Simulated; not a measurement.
## 2H-WSSe monolayer in a perpendicular field: single point, field 0

Plane-wave DFT, PBE-D3(BJ), built-in PAW (set soft_1); PAW set soft_1.

A sawtooth potential applies the field, turning back in the middle of the vacuum. With the dipole correction the typed value is the field outside the slab. The induced dipole is small, so the SCF threshold is tight.

Input file input.yaml:

```yaml
crystal:
  lattice:
    - [3.2213320949, 0.0, 0.0]
    - [-1.6106660475, 2.7897554282, 0.0]
    - [0.0, 0.0, 21.2610026481]
  atoms:
    - { symbol: Se, position: [0.3333333333, 0.6666666667, 0.4233102337] }
    - { symbol: W, position: [0.0, 0.0, 0.504127155] }
    - { symbol: S, position: [0.3333333333, 0.6666666667, 0.5766897663] }
kpoints:
  mp_grid: { grid: [18, 18, 1] }
  band_path:
    path: [[0, 0, 0], [0.5, 0, 0], [0.33333333, 0.33333333, 0], [0, 0, 0]]
    npoints: 16
hamiltonian:
  xc: pbe
  dispersion: d3bj
  pseudopotentials: { kind: paw, paw: { folder: soft_1 } }
scf:
  occupations: { method: fermi_dirac, width: 0.02585 }
  convergence: { dr2_threshold: 1.0e-10 }
efield:
  axis: 3
  dipole_correction: true
  ramp_position: 0.97
  ramp_width: 0.06
  amplitude: 0
output:
  dos: { projected: true, e_range: [-6, 5] }
  write_potential: true
  write_density: true
  volumetric_format: npy
  elf: true
```

Run with:

```sh
$ dft run input.yaml --threads 2 --pin off --max-ram 3072MiB --backend cpu --events-out ev --progress --plain --runs-dir out
```

**Question.** What does this run give for the electron's electrostatic potential energy less the Fermi level against z?

The 36 valence electrons fill 18 bands exactly, which allows a gap.

Valence density in the ca plane at fractional y = 0.667, with atoms of Se and S within 0.2 Å of it. It is the smooth field of the valence electrons, not physical close to the nuclei.

ELF in the ca plane at fractional y = 0.667, with atoms of Se and S within 0.2 Å of it.

Numbers from this step:

| Quantity | Value |
| --- | --- |
| gap on the k-mesh | 1.794 eV |
| dipole along the normal | -0.03680 e·Å |
| gap along the path | 1.794 eV |
| smallest direct gap along the path | 1.813 eV |
| step between the vacuum levels | 0.7409 eV |
| ionisation energy, upper face | 5.762 eV |
| electron affinity, upper face | 3.968 eV |
| ionisation energy, lower face | 5.022 eV |
| gap, the smaller of path and mesh | 1.794 eV |

Running mean over a fixed 2.5 Å (it still follows the layers) of the planar mean; the ramp of the sawtooth is left out. Table of electron's electrostatic potential energy less the Fermi level by z:

| z (Å) | electron's electrostatic potential energy less the Fermi level (eV) |
| --- | --- |
| 3.0 | 4.14 |
| 3.5 | 4.14 |
| 4.0 | 4.14 |
| 4.5 | 4.14 |
| 5.0 | 4.14 |
| 5.5 | 4.13 |
| 6.0 | 4.10 |
| 6.5 | 3.96 |
| 7.0 | 3.32 |
| 7.5 | 1.74 |
| 8.0 | 0.0311 |
| 8.5 | -1.95 |
| 9.0 | -4.34 |
| 9.5 | -7.35 |
| 10.0 | -9.31 |
| 10.5 | -10.1 |
| 11.0 | -10.8 |
| 11.5 | -10.6 |
| 12.0 | -7.86 |
| 12.5 | -4.39 |
| 13.0 | -1.73 |
| 13.5 | 1.03 |
| 14.0 | 3.52 |
| 14.5 | 4.60 |
| 15.0 | 4.82 |
| 15.5 | 4.87 |
| 16.0 | 4.88 |
| 16.5 | 4.88 |
| 17.0 | 4.88 |
| 17.5 | 4.88 |
| 18.0 | 4.88 |

The density of states has structure finer than the step of the table below, so its rows give means over 0.2 eV, whole bins alone (the curve runs from -6 to 1.99 eV). Peaks (eV: height): -5.42: 6.57, -5.15: 11.4, -4.21: 6.23, -3.05: 7.25, -1.59: 6.03, 1.69: 6.83, 1.94: 7.86.

Table of density of states by energy, zero at the Fermi level of the run, which the smearing sets inside the gap; means over each step:

energy (eV), density of states (states/eV a cell) and a bar:
```
     -5.8        1.0 #######
     -5.6        0.9 ######
     -5.4        2.4 ################
     -5.2        4.2 ############################
     -5.0        3.6 ########################
     -4.8        0.8 #####
     -4.6        1.2 ########
     -4.4        2.6 #################
     -4.2        4.2 ############################
     -4.0        2.7 ##################
     -3.8        1.8 ############
     -3.6        1.7 ###########
     -3.4        2.5 ################
     -3.2        1.4 #########
     -3.0        4.1 ###########################
     -2.8        3.2 #####################
     -2.6        2.8 ##################
     -2.4        2.9 ###################
     -2.2        2.6 #################
     -2.0        0.7 #####
     -1.8        1.5 ##########
     -1.6        3.6 ########################
     -1.4        2.3 ################
     -1.2        1.7 ###########
     -1.0        1.0 #######
     -0.8        0.0 
     -0.6        0.0 
     -0.4        0.0 
     -0.2        0.0 
      0.0        0.0 
      0.2        0.0 
      0.4        0.0 
      0.6        0.0 
      0.8        0.0 
      1.0        1.7 ###########
      1.2        3.0 ####################
      1.4        2.4 ################
      1.6        2.7 ##################
      1.8        4.5 ##############################
```

Projected DOS per atom over height of the atomic layer and energy from the Fermi level. Layers: Se W S from below.

Ten even steps from '0' (0.00 states/eV) to '9' (2.90 states/eV), each cell a mean:
```
292
140
240
000
000
000
000
000
020
152
121
321
422
524
222
122
233
324
111
445
211
101
```
Columns: height of the atomic layer (Å) from 9 to 12.3 (not evenly spaced); rows upwards: energy from the Fermi level (eV) from -5.96 to 1.96.

Electronic bands along the path, in eV, zero at the Fermi level of the run, which the smearing sets inside the gap:

| point | band 15 | band 16 | band 17 | band 18 | band 19 | band 20 | band 21 | band 22 |
| --- | --- | --- | --- | --- | --- | --- | --- | --- |
| Γ | -3.19 | -2.09 | -2.09 | -1.03 | 2.10 | 2.10 | 2.34 | 2.34 |
| halfway | -3.45 | -2.63 | -2.43 | -1.72 | 1.16 | 1.67 | 2.24 | 3.22 |
| M | -4.07 | -3.07 | -1.84 | -1.81 | 1.86 | 2.15 | 2.99 | 3.73 |
| halfway | -4.26 | -3.59 | -3.06 | -1.24 | 1.54 | 2.44 | 2.77 | 3.65 |
| K | -4.68 | -4.18 | -3.26 | -0.88 | 0.93 | 2.19 | 2.94 | 4.46 |
| halfway | -4.20 | -2.93 | -2.32 | -1.59 | 0.91 | 1.75 | 2.07 | 3.56 |
| Γ | -3.19 | -2.09 | -2.09 | -1.03 | 2.10 | 2.10 | 2.34 | 2.34 |

Electrostatic potential energy in the ca plane at fractional y = 0.667, with atoms of Se and S within 0.2 Å of it. With pseudopotentials it is smooth inside the atoms' cores, unlike the true potential.

Values in eV, 5 rows by 16 columns, each cell a mean:
```
  5   5   5   5   5   5   3   1 -10 -13   1   4   5   5   5   5
  5   5   5   5   5   5   1  -6  -6  -8  -4   2   5   5   5   5
  5   5   5   5   5   4  -8 -10  -6  -5 -27  -9   5   5   5   5
  5   5   5   5   5   4  -9  -3  -7  -6 -29 -12   5   5   5   5
  5   5   5   5   5   4  -3 -12  -5  -5 -13  -1   5   5   5   5
```
Columns run along c (16.0 Å, from fractional 0.09 to 0.84 of the cell; values clipped at the 3rd and 97th percentile), rows up along a (3.2 Å). Atoms in or near the plane, at fractional coordinates: Se at (0.42, 0.33), S at (0.58, 0.33).

Values in e/Å³, 5 rows by 16 columns, each cell a mean:
```
 0  0  0  0  0  0  0  0  0  1  0  0  0  0  0  0
 0  0  0  0  0  0  0  0  0  0  0  0  0  0  0  0
 0  0  0  0  0  0  1  8  0  0  1  1  0  0  0  0
 0  0  0  0  0  0  1 18  1  1  1  1  0  0  0  0
 0  0  0  0  0  0  0  1  0  0  1  0  0  0  0  0
```
Columns run along c (16.0 Å, from fractional 0.09 to 0.84 of the cell), rows up along a (3.2 Å). Atoms in or near the plane, at fractional coordinates: Se at (0.42, 0.33), S at (0.58, 0.33).

Ten even steps from '0' (0.00) to '9' (0.94), each cell a mean:
```
00000000000000000123332233223321000000000000
00000000000000000112331133112211000000000000
00000000000000024567764222257776421000000000
00000000000001358887677422587789863100000000
00000000000002479984246423672179985210000000
00000000000002579984146423661169986310000000
00000000000001368987677422587689974100000000
00000000000000125677775322367877531000000000
```
Columns run along c (16.0 Å, from fractional 0.09 to 0.84 of the cell), rows up along a (3.2 Å). Atoms in or near the plane, at fractional coordinates: Se at (0.42, 0.33), S at (0.58, 0.33).

The run (SCF, bands and DOS, PBE-D3(BJ), WSeS, 3 atoms, k-mesh 18×18×1, cutoff 420 eV) took 17 s on 2 threads of Arm Neoverse V1, shared host.

[Logs are printed without paths, hosts, clocks, repeated set-up lines and the standing remarks that a program may print on its own settings, such as how far it seeks lower states.]

[Hosts, paths, dates, database ids (printed as entryN), source tags and the programs' standing remarks are cut or masked in the printed files.]

[Maps of the electrostatic potential energy from the program leave out the sawtooth potential of an applied field or a dipole correction, so their vacuum need not be flat; planar profiles and work functions include it.]
